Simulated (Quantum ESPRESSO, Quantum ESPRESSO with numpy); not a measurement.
# Sr2SeS (invented, CuAu-ordered zincblende type): electron mobility, acoustic against temperature, fitted and tested on a withheld row

System: Sr2SeS (invented, CuAu-ordered zincblende type), 1 S, 1 Se and 2 Sr in the cell, space group P-4m2. Cell as run: a = 4.696, b = 4.696, c = 6.644 Å, angles 90.0, 90.0, 90.0°, 4 atoms. From the study “Sr2SeS (invented, CuAu-ordered zincblende type): polar coupling, polarons and model mobilities”.

Method: DFT LDA, scalar-relativistic, plane waves, GBRV ultrasoft pseudopotentials (Quantum ESPRESSO 7.5). Settings shared by all rows: cutoff 40 Ry, fixed occupations. The continuum model cannot tell whether a carrier traps itself on a few atoms, as holes do in many halides and oxides. Two models stand side by side: the polaron model dresses the carrier and counts polar modes alone, while the relaxation-time model keeps the bare mass and adds acoustic and impurity scattering, so their mobilities need not agree. Hellwarth's formula also reads low where kT is well under the phonon energy, by about 3kT/2ħω. These are closed-form models on parabolic, isotropic bands, good for trends.

Models at n = N_ionised = 1e16 cm^-3; no intervalley or optical deformation scattering.

Results; the value marked ? is withheld:

| temperature (K) | electron mobility, acoustic (cm²/Vs) |
| --- | --- |
| 100 | 113000 |
| 150 | 61800 |
| 200 | 40200 |
| 300 | 21900 |
| 400 | 14200 |
| 500 | ? |
| 700 | 6130 |

Choose a law, fit it, and give the withheld electron mobility, acoustic (temperature = 500 K).

**Law.** Phonon-limited mobilities often follow a power of the temperature over a limited range, a straight line of ln μ against ln T. Only rows from 200 K up are used. In symbols, ln μ = c0 + c1 ln T, with electron mobility, acoustic in cm²/Vs.

**Fit.** Least squares on 4 rows: the means are 5.88617 for ln T and 9.71945 for ln μ; the sums about the means are Sxx = 0.832076 and Sxy = -1.24928. So c1 = Sxy/Sxx = -1.5014 and c0 = 9.71945 − c1 × 5.88617 = 18.557.

| temperature (K) | ln T | ln μ | computed | fit | computed − fit |
| --- | --- | --- | --- | --- | --- |
| 200 | 5.2983 | 10.6016 | 40200 | 40220.5 | -20.5 |
| 300 | 5.7038 | 9.9942 | 21900 | 21879.7 | 20.3 |
| 400 | 5.9915 | 9.5610 | 14200 | 14205.2 | -5.2 |
| 700 | 6.5511 | 8.7210 | 6130 | 6131.4 | -1.4 |

The exponent is c1 = -1.5, so μ goes as T^-1.5 over this range. This recovers the T^(−3/2) law that the deformation-potential formula has built in.

**Prediction.** At temperature = 500 K, ln T = 6.2146, the fit gives ln μ = 9.2264, so the law predicts 10161.9 cm²/Vs. The computed value is 10200 cm²/Vs, 38.1 above the prediction (0.4 % of it). The row lies between fitted rows, so this is an interpolation.

Wall times in the study that this comes from, which may hold more runs than are used here (LDA, Sr2SeS, 4 atoms, cutoff 40 Ry), on shared hosts:

| program | run | k-mesh | dense mesh | hardware | runs | wall time |
| --- | --- | --- | --- | --- | --- | --- |
| Quantum ESPRESSO's pw.x | SCF | 4×4×4 | – | 4 MPI ranks of Arm Neoverse V1 | 1 | 15 s |
| Quantum ESPRESSO's pw.x | cell relaxation | 6×6×4 | – | 4 MPI ranks of Arm Neoverse V1 | 1 | 3.8 min |
| Quantum ESPRESSO's pw.x | SCF | 6×6×4 | – | 4 MPI ranks of Arm Neoverse V1 | 1 | 28 s |
| Quantum ESPRESSO's pw.x | states at fixed density | 12×12×10 | 12×12×10 | 4 MPI ranks of Arm Neoverse V1 | 1 | 98 s |
| Quantum ESPRESSO's pw.x | bands at fixed density | – | – | 4 MPI ranks of Arm Neoverse V1 | 8 | 3.1 s to 2 min each |
| Quantum ESPRESSO's pw.x | relaxation of atoms | 4×4×4 | – | 4 MPI ranks of Arm Neoverse V1 | 6 | 22 to 83 s each |
| Quantum ESPRESSO's ph.x | phonons by linear response | 6×6×4 | – | 4 MPI ranks of Arm Neoverse V1 | 1 | 13 min |
| Quantum ESPRESSO's dynmat.x | zone-centre modes, IR and Raman | 6×6×4 | – | 1 thread of Arm Neoverse V1 | 3 | 0.45 s each |

Each time is that of one step. Some steps read the files of earlier runs, which need not all be listed here.

[Hosts, paths, dates, database ids (printed as entryN), source tags and the programs' standing remarks are cut or masked in the printed files.]
